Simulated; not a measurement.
# Effective band structure of Ba8PbSi7 (Si on 88 % of the Pb sites, one arrangement), part 2 of 3

How much of the parent's band structure survives the second element in Ba8PbSi7 (Si on 88 % of the Pb sites, one arrangement)? Spin–orbit coupling is left out of the bands unless a step names it.

DFT, PBE, plane-wave PAW, default files, scalar-relativistic.

So far: Set-up; Relaxation.

The structure was built from a prototype and need not be the compound's stable phase.

## Step 3: Unfolding onto the small cell

The supercell folds the bands of 4 small cells together. Projecting each state on the small cell's wave vectors undoes that and gives the initial-state part of what angle-resolved photoemission maps, without matrix elements.

Contents of input.yaml:

```yaml
crystal:
  lattice:
    - [2.5364979494, 6.0182011256, 0.0]
    - [0.0, 0.0, 8.45292073]
    - [7.6094938482, -6.0182011256, 4.226460365]
  atoms:
    - { symbol: Pb, position: [0.3629481736, 0.2676576735, 0.214684653] }
    - { symbol: Si, position: [0.3328911222, 0.7640956096, 0.2218087808] }
    - { symbol: Si, position: [0.8360434693, 0.5131925339, 0.7236149322] }
    - { symbol: Si, position: [0.8318551907, 0.0156973034, 0.7186053933] }
    - { symbol: Si, position: [0.1523290987, 0.9662781903, 0.2829916487] }
    - { symbol: Si, position: [0.1523290987, 0.5007301611, 0.2829916487] }
    - { symbol: Si, position: [0.661578729, 0.2340688853, 0.7790892612] }
    - { symbol: Si, position: [0.661578729, 0.7368418535, 0.7790892612] }
    - { symbol: Ba, position: [0.8012592806, 0.3430256588, 0.0639486824] }
    - { symbol: Ba, position: [0.7831454951, 0.8410289135, 0.0679421729] }
    - { symbol: Ba, position: [0.2944411609, 0.5876218948, 0.5747562104] }
    - { symbol: Ba, position: [0.2911669795, 0.0899907236, 0.5700185528] }
    - { symbol: Ba, position: [0.7172375285, 0.896833713, 0.4377625078] }
    - { symbol: Ba, position: [0.7172375285, 0.4154037792, 0.4377625078] }
    - { symbol: Ba, position: [0.2019792078, 0.1555350409, 0.9224668934] }
    - { symbol: Ba, position: [0.2019792078, 0.6719980657, 0.9224668934] }
kpoints:
  mp_grid: { grid: [6, 4, 4] }
scf:
  occupations: { method: fermi_dirac, width: 0.05 }
  n_extra_bands: 26
hamiltonian:
  xc: pbe
  pseudopotentials: { kind: paw }
output:
  forces: true
  stress: true
  efg: { contact_densities: true }
  dos:
    projected: true
    de: 0.05
    e_range: [-30, 12]
    method: { smearing: { sigma: 0.1, scheme: gaussian } }
  eigenstates:
    kpoints:
      - [0.0, 0.0, 0.0]
      - [0.08333333, 0.0, -0.08333333]
      - [0.16666667, 0.0, -0.16666667]
      - [0.25, 0.0, -0.25]
      - [0.33333333, 0.0, -0.33333333]
      - [0.41666667, 0.0, -0.41666667]
      # [... 34 more points ...]
      - [-0.46573483, 0.0, 0.1027955]
      - [0.5, 0.0, 0.0]
    e_range: [-9.0, 4.0]
    unfold: { supercell_matrix: [[0, 1, 0], [0, 0, 2], [2, 1, 1]] }
```

Run with:

```bash
dft run input.yaml --threads 4 --pin off --max-ram 12288MiB --backend cpu --events-out ev --progress --plain --runs-dir out
```

Numbers of over 12 decimals in the logs are rounded to 6 here.

Log:

```text
[...]
Ba, Pb: output.efg is read without spin–orbit coupling, which moves field gradients at and beside such atoms by some per cent and up to a factor of two; PAW files take it under magnetization.noncollinear and magnetization.spin_orbit
[...]
Crystal: 16 atoms, lattice volume = 516.141 Å³
Basis set: ecut = 420 eV, 10081 PW (Γ), exchange–correlation on 90×120×144 points (8 copies of the dense FFT grid, shifted against one another)
Bands: 87, of which v1, the nominal top of the filled ones, is band 61 counted from 1 (60 counted from 0)
Symmetry: 2 space group operations
[...]
k-points: 34 of 96 (time reversal used)
[...]
SCF iter   1: F=—  HF=-63960.475742 eV  |F-HF|=—  |Δ(HF+E_count)|=         —  Δρ=1.83e-3  dr2=4.40e-2  ethr=1.77e-3  ⟨swp⟩=11.9  Hψ=18313  notcnv=0  defer=148
[...]
SCF iter   8: F=-63960.468795 eV  HF=-63960.468795 eV  |F-HF|=5.24e-9  |Δ(HF+E_count)|=   8.15e-9  Δρ=9.57e-7  dr2=1.52e-8  ethr=8.20e-11  ⟨swp⟩=13.0  Hψ=17361  notcnv=0
SCF 1 converged in 8 iterations: F = -63960.468795 eV  dr2 = 1.52e-8
[...]
NSCF: frozen V_eff on 42 k-points
SCF converged after 8 iterations
Free energy (F): -63960.468795 eV
[...]
Internal energy: -63960.427052 eV  (E = F + TS)
E sigma→0 (E₀):  -63960.447924 eV
Entropy (-TS):   -0.041743 eV (-2.609 meV/atom)
Fermi energy:    8.485401 eV
[...]
--- Forces (eV/Å), atoms counted from 1 ---
  atom   1  Pb     0.00724611    -0.00382742     0.00000000
  atom   2  Si    -0.00110143     0.01392476     0.00000000
  atom   3  Si    -0.00658158     0.00558465     0.00000000
  atom   4  Si    -0.00447744     0.00876554     0.00000000
  atom   5  Si    -0.00249613    -0.00049626    -0.00503868
  atom   6  Si    -0.00249613    -0.00049626     0.00503868
  atom   7  Si     0.00186871    -0.01674978    -0.00677925
  atom   8  Si     0.00186871    -0.01674978     0.00677925
  atom   9  Ba     0.01097454    -0.00379018     0.00000000
  atom  10  Ba     0.00210509    -0.01419335     0.00000000
  atom  11  Ba     0.00138600     0.00128908     0.00000000
  atom  12  Ba    -0.00872993     0.01450090     0.00000000
  atom  13  Ba    -0.00848492     0.00754816     0.01687349
  atom  14  Ba    -0.00848492     0.00754816    -0.01687349
  atom  15  Ba     0.00869663    -0.00143652     0.01159635
  atom  16  Ba     0.00869663    -0.00143652    -0.01159635
  max |Σ_I F_I| component: 1.48e-5 eV/Å
--- Stress (GPa, compression-positive) ---
        0.709235      -0.012875       0.000000
       -0.012875       0.921401       0.000000
        0.000000       0.000000       0.693556
  P = ⅓ Tr σ = 0.7747 GPa (7.747 kbar)
--- PAW observables at the nuclei: V_zz in 10²¹ V/m², potentials from the cell's mean, atoms counted from 1 ---
  atom   1  Pb V_zz =   -39.416776   η = 0.6173   by run symmetry: allowed
            electrostatic potential = -17477.745469 V   contact ρ = 16532091.560963 e/Å³
  atom   2  Si V_zz =    +2.233228   η = 0.7393   by run symmetry: allowed
            electrostatic potential = -1361.814210 V   contact ρ = 12813.340606 e/Å³
  atom   3  Si V_zz =    -3.514181   η = 0.9789   by run symmetry: allowed
            electrostatic potential = -1361.731186 V   contact ρ = 12813.775992 e/Å³
  atom   4  Si V_zz =    +3.159467   η = 0.9746   by run symmetry: allowed
            electrostatic potential = -1361.724672 V   contact ρ = 12813.689933 e/Å³
  atom   5  Si V_zz =    +3.341263   η = 0.7611   by run symmetry: allowed
            electrostatic potential = -1361.775567 V   contact ρ = 12814.448640 e/Å³
  atom   6  Si V_zz =    +3.341263   η = 0.7611   by run symmetry: allowed
            electrostatic potential = -1361.775567 V   contact ρ = 12814.448640 e/Å³
  atom   7  Si V_zz =    +3.428561   η = 0.9531   by run symmetry: allowed
            electrostatic potential = -1361.721045 V   contact ρ = 12813.817988 e/Å³
  atom   8  Si V_zz =    +3.428561   η = 0.9531   by run symmetry: allowed
            electrostatic potential = -1361.721045 V   contact ρ = 12813.817988 e/Å³
  atom   9  Ba V_zz =    +2.795437   η = 0.5580   by run symmetry: allowed
            electrostatic potential = -9622.776635 V   contact ρ = 2065474.997459 e/Å³
  atom  10  Ba V_zz =    +2.906601   η = 0.6024   by run symmetry: allowed
            electrostatic potential = -9622.743292 V   contact ρ = 2065474.421200 e/Å³
  atom  11  Ba V_zz =    +3.503903   η = 0.6311   by run symmetry: allowed
            electrostatic potential = -9622.753859 V   contact ρ = 2065475.415521 e/Å³
  atom  12  Ba V_zz =    +1.728755   η = 0.3523   by run symmetry: allowed
            electrostatic potential = -9622.618181 V   contact ρ = 2065475.265851 e/Å³
  atom  13  Ba V_zz =    -2.553303   η = 0.8782   by run symmetry: allowed
            electrostatic potential = -9622.733496 V   contact ρ = 2065475.140089 e/Å³
  atom  14  Ba V_zz =    -2.553303   η = 0.8782   by run symmetry: allowed
            electrostatic potential = -9622.733496 V   contact ρ = 2065475.140089 e/Å³
  atom  15  Ba V_zz =    +3.063430   η = 0.9970   by run symmetry: allowed
            electrostatic potential = -9622.662959 V   contact ρ = 2065475.418705 e/Å³
  atom  16  Ba V_zz =    +3.063430   η = 0.9970   by run symmetry: allowed
            electrostatic potential = -9622.662959 V   contact ρ = 2065475.418705 e/Å³
--- Band table (eV; the first three rows and the last of 34) ---
  k-point 0: bands = [... 57 lower, 7.3314, 7.4275, 7.6173, 7.8745, 8.7701, 8.7858, 8.7977, 8.8309, ... 22 higher]
  k-point 1: bands = [... 57 lower, 7.4524, 7.5818, 7.7957, 7.9576, 8.7169, 8.7255, 8.9596, 9.0195, ... 22 higher]
  k-point 2: bands = [... 57 lower, 7.8089, 7.8910, 7.9016, 7.9718, 8.5610, 8.7266, 8.7357, 9.0005, ... 22 higher]
  k-point 33: bands = [... 57 lower, 7.9067, 8.0619, 8.1348, 8.3569, 8.7418, 8.8254, 8.8868, 9.0025, ... 22 higher]
```

The job ended after 2.6 min (4 threads of Arm Neoverse V1, shared host; peak memory 2.6 GiB).

Reading the cycles: dr2 is the Hartree energy of the density residual (eV), the measure of convergence; HF is the Harris–Foulkes estimate of the energy, which meets the free energy F at convergence.

This step gave:

```yaml
pressure: 0.7747 GPa
zero_of_energy: Fermi level
share_of_occupied_states_in_no_projected_shell: 0.0308 of the occupied states in the window
dos_at_the_fermi_level: 4.933 states/eV/cell
```

A(k,E), total over k along the path and E. Zero: Fermi level.

Ten even steps from '_' (0.02 eV⁻¹) to '@' (5.37 eV⁻¹), each cell a mean:
```
@@%%----**==--::..::--::--++%%++++--::::..____..==____--____
--==##++==**==--++++====**++====....==--====--======____--__
--::::--==--++++----**##++==--++====______..::..__..--__::==
----++++--____..--====----::--::..__________________::==--**
::--..__....__..==--::....::::::--::________..::======++%%++
____::..__::--==........::..__::--::--====++==--............
____..::======..______::..__..::::::::....__________________
::::::::::....--::----====--::__..--________::--========::..
==========----------::....------::::==::==++==::........==++
====----------............::==--::::--++==----::..__________
............::----::....::::..::..__..--==--::--==++========
________________..::::::..______::::..______________......__
____________________________________________________________
____________________________________________________________
____________..::::::::::..__________________________________
::::::::::::..__________..::::::..__________________________
__________________________________..________________________
____________________________________..______________________
____________________________________........______......::::
______________________________________::--------------::::::
____________________________________....................____
______________........____________..________________________
```
Columns: k along the path (Å⁻¹) from 0 to 3.74 (not evenly spaced); rows upwards: E (eV) from -8.7 to 3.36.

Peaks of A(k,E) at the labelled points: for each region the eleven nearest the zero at most, each over 6 % of that point's highest, and the highest may be left out; weight and spread sum the levels within three half widths or 0.3 eV, so near peaks share levels. Peaks of the spectral function, the first 40 of 72 rows:

| point | weight on | E (eV) | A (1/eV) | weight near the peak | rms spread of levels (eV) |
| --- | --- | --- | --- | --- | --- |
| Γ | total | -5.14 | 2.824 | 0.881 | 0 |
| Γ | total | -2.14 | 1.523 | 1.244 | 0.122 |
| Γ | total | -1.88 | 3.396 | 1.163 | 0.107 |
| Γ | total | -1.52 | 4.73 | 1.689 | 0.056 |
| Γ | total | -0.62 | 3.051 | 0.93 | 0.027 |
| Γ | total | 1.18 | 4.276 | 1.963 | 0.076 |
| Γ | total | 1.3 | 4.329 | 1.963 | 0.076 |
| Γ | total | 1.92 | 3.177 | 0.878 | 0 |
| Γ | total | 2.36 | 3.194 | 1.05 | 0.066 |
| Γ | total | 3.24 | 7.146 | 4.488 | 0.133 |
| Y | total | -2.18 | 1.197 | 0.297 | 0.051 |
| Y | total | -1.78 | 3.455 | 1.579 | 0.112 |
| Y | total | -1.56 | 2.876 | 1.62 | 0.122 |
| Y | total | -1.16 | 3.426 | 1.074 | 0.067 |
| Y | total | -0.44 | 3.322 | 0.906 | 0 |
| Y | total | -0.14 | 3.451 | 0.964 | 0 |
| Y | total | 0.9 | 0.419 | 0.077 | 0.121 |
| Y | total | 1.64 | 5.971 | 1.982 | 0.054 |
| Y | total | 1.96 | 3.709 | 1.959 | 0.145 |
| Y | total | 2.6 | 3.583 | 0.992 | 0.03 |
| Y | total | 3.06 | 5.428 | 1.968 | 0.062 |
| C_0 | total | -4.5 | 2.879 | 0.904 | 0 |
| C_0 | total | -2.64 | 3.279 | 1 | 0.023 |
| C_0 | total | -2.2 | 2.609 | 0.778 | 0.042 |
| C_0 | total | -1.5 | 1.159 | 0.425 | 0.142 |
| C_0 | total | -0.98 | 4.17 | 2.014 | 0.1 |
| C_0 | total | 0.46 | 1.293 | 0.356 | 0.047 |
| C_0 | total | 0.9 | 4.452 | 1.592 | 0.049 |
| C_0 | total | 1.72 | 3.795 | 1.929 | 0.104 |
| C_0 | total | 1.88 | 3.566 | 1.929 | 0.104 |
| C_0 | total | 2.7 | 5.069 | 1.824 | 0.063 |
| SIGMA_0 | total | -4.5 | 2.879 | 0.904 | 0 |
| SIGMA_0 | total | -2.64 | 3.279 | 1 | 0.023 |
| SIGMA_0 | total | -2.2 | 2.609 | 0.778 | 0.042 |
| SIGMA_0 | total | -1.5 | 1.159 | 0.425 | 0.142 |
| SIGMA_0 | total | -0.98 | 4.17 | 2.014 | 0.1 |
| SIGMA_0 | total | 0.46 | 1.293 | 0.356 | 0.047 |
| SIGMA_0 | total | 0.9 | 4.452 | 1.592 | 0.049 |
| SIGMA_0 | total | 1.72 | 3.795 | 1.929 | 0.104 |
| SIGMA_0 | total | 1.88 | 3.566 | 1.929 | 0.104 |

The DOS has structure finer than the step of the table below, so its rows give means over 1 eV, whole bins alone (the curve runs from -29.9 to 3.08 eV). Peaks (eV: height): total -28.0: 65.8, -16.5: 40.2, -13.7: 50.2, -13.2: 74.3; Si 3p -5.1: 1.78, -2.1: 12.3, -1.1: 12.3, 0.6: 3.23; Ba 5d* 0.8: 9.56, 2.7: 15.9; Si 3s -8.6: 5.03, -8.3: 4.32, -7.9: 4.21, -5.1: 5.21; Ba 6s -2.7: 1.64, 0.6: 1.91, 1.3: 1.65, 2.5: 2.38.

* holds the states left over by the projection beside any projected weight of its own. Table of DOS by E, zero at the Fermi level; means over each step; 7 of 11 lines; values in states/eV/cell:

| E (eV) | total | Si 3p | Ba 5d* | Si 3s | Ba 6s | Pb 6p | Pb 6s |
| --- | --- | --- | --- | --- | --- | --- | --- |
| -29 | 1.5e-4 | 0 | 0 | 0 | 3.8e-6 | 0 | 0 |
| -28 | 16.0 | 0.311 | 0 | 0.00878 | 0.306 | 0.0814 | 0.00147 |
| -27 | 0 | 0 | 0 | 0 | 0 | 0 | 0 |
| -26 | 0 | 0 | 0 | 0 | 0 | 0 | 0 |
| -25 | 0 | 0 | 0 | 0 | 0 | 0 | 0 |
| -24 | 0 | 0 | 0 | 0 | 0 | 0 | 0 |
| -23 | 0 | 0 | 0 | 0 | 0 | 0 | 0 |
| -22 | 0 | 0 | 0 | 0 | 0 | 0 | 0 |
| -21 | 0 | 0 | 0 | 0 | 0 | 0 | 0 |
| -20 | 0 | 0 | 0 | 0 | 0 | 0 | 0 |
| -19 | 0 | 0 | 0 | 0 | 0 | 0 | 0 |
| -18 | 0 | 0 | 0 | 0 | 0 | 0 | 0 |
| -17 | 7.36 | 0.0141 | 0 | 0.00808 | 0.00324 | 4.0e-5 | 4.5e-5 |
| -16 | 2.64 | 0.00341 | 0 | 0.00171 | 0.00125 | 1.8e-5 | 2.4e-5 |
| -15 | 0 | 0 | 0 | 0 | 0 | 0 | 0 |
| -14 | 16.5 | 0.439 | 0 | 0.241 | 0.255 | 0.0875 | 0.0522 |
| -13 | 31.5 | 0.405 | 0 | 0.0671 | 0.151 | 0.0714 | 0.0136 |
| -12 | 0 | 0 | 0 | 0 | 0 | 0 | 0 |
| -11 | 0 | 0 | 0 | 0 | 0 | 0 | 0 |
| -10 | 0.00730 | 3.4e-4 | 2.5e-5 | 0.00294 | 0.00177 | 4.5e-5 | 0.00191 |
| -9 | 4.00 | 0.314 | 0.0180 | 2.05 | 0.449 | 0.0323 | 0.833 |
| -8 | 3.50 | 0.523 | 0.0261 | 2.14 | 0.188 | 0.0293 | 0.387 |
| -7 | 2.52 | 0.486 | 0.0331 | 1.65 | 0.0682 | 0.0954 | 0.112 |
| -6 | 1.97 | 0.465 | 0.0323 | 1.23 | 0.0366 | 0.0326 | 0.132 |
| -5 | 3.86 | 0.886 | 0.0810 | 2.33 | 0.280 | 0.129 | 0.0642 |
| -4 | 0.148 | 0.0424 | 0.00239 | 0.0813 | 0.0105 | 0.00370 | 0.00282 |
| -3 | 5.28 | 3.64 | 0.161 | 0.156 | 0.792 | 0.382 | 0.0204 |
| -2 | 11.1 | 7.90 | 0.692 | 0.348 | 0.843 | 0.961 | 0.0359 |
| -1 | 12.6 | 7.94 | 1.73 | 0.302 | 0.924 | 1.35 | 0.0294 |
| 0 | 7.98 | 2.61 | 3.63 | 0.271 | 0.902 | 0.443 | 0.0300 |
| 1 | 12.6 | 2.39 | 7.72 | 0.499 | 1.48 | 0.374 | 0.0626 |
| 2 | 11.9 | 1.79 | 7.89 | 0.507 | 1.26 | 0.290 | 0.0663 |

Simulated valence spectra by photon energy, shown to 13 eV, since a deeper line would dwarf them at some energies; the 100 % can be that line's tail at the edge; this run's widths, added to any smearing of the DOS itself: Gaussian 0.6 eV, Lorentzian 0.2 eV. Table of intensity by binding energy, zero at the Fermi level; values in % of the maximum within 13 eV:

| binding energy (eV) | 21.2 eV | 60 eV | 100 eV | 1486.7 eV | 8047.8 eV |
| --- | --- | --- | --- | --- | --- |
| -1.0 | 2.39 | 0.780 | 0.829 | 0.190 | 0.115 |
| -0.5 | 8.13 | 1.82 | 1.93 | 0.483 | 0.244 |
| 0.0 | 43.8 | 8.52 | 9.11 | 2.27 | 1.01 |
| 0.5 | 90.7 | 22.9 | 25.9 | 5.09 | 2.52 |
| 1.0 | 98.8 | 34.0 | 40.1 | 6.44 | 3.54 |
| 1.5 | 72.7 | 29.9 | 35.8 | 5.25 | 3.12 |
| 2.0 | 59.8 | 32.3 | 39.7 | 4.99 | 2.80 |
| 2.5 | 47.0 | 30.7 | 38.2 | 4.55 | 2.66 |
| 3.0 | 21.8 | 15.1 | 18.7 | 2.30 | 1.46 |
| 3.5 | 6.25 | 4.39 | 5.35 | 0.769 | 0.513 |
| 4.0 | 2.64 | 2.20 | 2.62 | 0.587 | 0.376 |
| 4.5 | 5.76 | 6.01 | 7.56 | 1.98 | 1.15 |
| 5.0 | 11.8 | 12.2 | 15.4 | 4.19 | 2.46 |
| 5.5 | 8.23 | 8.93 | 11.3 | 3.06 | 1.77 |
| 6.0 | 5.74 | 6.21 | 7.79 | 2.26 | 1.52 |
| 6.5 | 8.62 | 9.21 | 11.6 | 3.42 | 2.34 |
| 7.0 | 7.18 | 8.41 | 10.5 | 3.08 | 1.95 |
| 7.5 | 5.77 | 7.32 | 9.18 | 2.77 | 1.84 |
| 8.0 | 8.97 | 10.8 | 13.8 | 4.41 | 3.27 |
| 8.5 | 11.0 | 13.6 | 17.3 | 5.77 | 4.31 |
| 9.0 | 9.76 | 9.45 | 11.8 | 4.68 | 4.55 |
| 9.5 | 3.60 | 3.66 | 4.16 | 1.95 | 2.07 |
| 10.0 | 0.702 | 1.68 | 1.46 | 0.893 | 0.860 |
| 10.5 | 0.331 | 1.68 | 1.30 | 0.962 | 0.920 |
| 11.0 | 0.226 | 2.08 | 1.59 | 1.31 | 1.26 |
| 11.5 | - | 2.95 | 2.34 | 2.07 | 2.02 |
| 12.0 | - | 5.24 | 4.50 | 4.22 | 4.17 |
| 12.5 | - | 20.4 | 19.6 | 19.4 | 19.3 |

Maxima picked by a test of local sharpness, so broad peaks and shoulders can be missing; peaks within 0.45 eV of a curve's cut are left out. Valence peaks, by row:

| photon energy (eV) | binding energy (eV) | height (% of the maximum within 13 eV) | main shell | its share (%) |
| --- | --- | --- | --- | --- |
| 21.2 | 8.6 | 11.12 | Si 3s | 44.1 |
| 21.2 | 6.5 | 8.657 | Si 3s | 34.53 |
| 21.2 | 5.1 | 12.1 | Si 3s | 32.61 |
| 21.2 | 0.9 | 100 | Ba 5d* | 65.81 |
| 60 | 28.05 | 32.72 | Ba 5s | 94.41 |
| 60 | 16.55 | 865.6 | Pb 5d | 99.9 |
| 60 | 13.35 | 163.1 | Ba 5p | 94.58 |
| 60 | 8.5 | 13.63 | Si 3s | 75.21 |
| 60 | 6.5 | 9.252 | Si 3s | 66.19 |
| 60 | 5.1 | 12.4 | Si 3s | 65.19 |
| 60 | 2.2 | 34.29 | Si 3p | 86.56 |
| 60 | 1.1 | 34.62 | Si 3p | 81.4 |
| 100 | 28.05 | 71.08 | Ba 5s | 97.07 |
| 100 | 16.55 | 257.9 | Pb 5d | 99.62 |
| 100 | 13.35 | 163.8 | Ba 5p | 96.13 |
| 100 | 8.5 | 17.38 | Si 3s | 78.18 |
| 100 | 6.5 | 11.63 | Si 3s | 69.82 |
| 100 | 5.1 | 15.68 | Si 3s | 68.33 |
| 100 | 2.25 | 42.46 | Si 3p | 90.77 |
| 100 | 1.1 | 41.03 | Si 3p | 89.12 |
| 1487 | 28.05 | 69.3 | Ba 5s | 99.44 |
| 1487 | 16.55 | 128.8 | Pb 5d | 99.36 |
| 1487 | 13.35 | 162.5 | Ba 5p | 99.02 |
| 1487 | 8.55 | 5.809 | Si 3s | 73.95 |
| 1487 | 5.1 | 4.286 | Si 3s | 79.46 |
| 1487 | 1.05 | 6.468 | Ba 5d* | 34.91 |
| 8048 | 28.05 | 107.3 | Ba 5s | 99.62 |
| 8048 | 16.55 | 88.18 | Pb 5d | 99.07 |
| 8048 | 13.35 | 162.4 | Ba 5p | 99.25 |
| 8048 | 8.85 | 4.722 | Pb 6s | 47.67 |

(Continued in part 3 of 3.)

[Logs are printed without paths, hosts, clocks, repeated set-up lines and the standing remarks that a program may print on its own settings, such as how far it seeks lower states.]

[Hosts, paths, dates, database ids (printed as entryN), source tags and the programs' standing remarks are cut or masked in the printed files.]

[Maps of the electrostatic potential energy from the program leave out the sawtooth potential of an applied field or a dipole correction, so their vacuum need not be flat; work functions include it.]
